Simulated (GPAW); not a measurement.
Entries from a set of simulations; values are calculated unless marked as measured.

```
! title: STM contrast on a 8-layer slab of V(100)
! method: GPAW, PAW setups; slab in vacuum (and 1 further level or step)
! program: GPAW 26.7.0
! settings of one run: mode pw, cutoff 400 eV, PBE, k mesh (10, 10), fermi-dirac smearing, smearing width 0.1 eV, nbands 160, dipole on, probe 6.8 Å, height 4 Å, STM (-2, -1, 1.5) V
! cost: 2 runs, 54 min in all on 1 thread of Intel Xeon 6975P-C (Granite Rapids), shared host (the runs of this entry)
! notes: This run has no spin polarisation, although V can carry a moment. The images are of Tersoff-Hamann type: an s-wave tip, no tip-sample forces, heights closer than in a microscope. The runs had no spin polarisation, so a magnetic state, which thin layers of d-metal atoms can have, wasn’t tested. The in-plane lattice was kept as typed, which isn’t the functional’s own and leaves some strain; spin-orbit coupling and temperature are left out.
! work function, upper and lower face: 3.729 and 3.853 eV
! dipole along the normal: 0.00623 e Å
! corrugation at -2 V: 0.0319 Å
! corrugation at -1 V: 0.0151 Å
! corrugation at 1.5 V: 0.0501 Å
CELL_PARAMETERS angstrom
3.02000 0.00000 0.00000
0.00000 3.02000 0.00000
0.00000 0.00000 28.57000
ATOMIC_POSITIONS crystal
V 0.50000 0.50000 0.31502
V 0.00000 0.00000 0.36787
V 0.50000 0.50000 0.42072
V 0.00000 0.00000 0.47357
V 0.50000 0.50000 0.52480
V 0.00000 0.00000 0.57823
V 0.50000 0.50000 0.63091
V 0.00000 0.00000 0.67646
```

[Logs are printed without paths, hosts, clocks, repeated set-up lines and the standing remarks that a program may print on its own settings, such as how far it seeks lower states.]

[Hosts, paths, dates, database ids (printed as entryN), source tags and the programs' standing remarks are cut or masked in the printed files.]
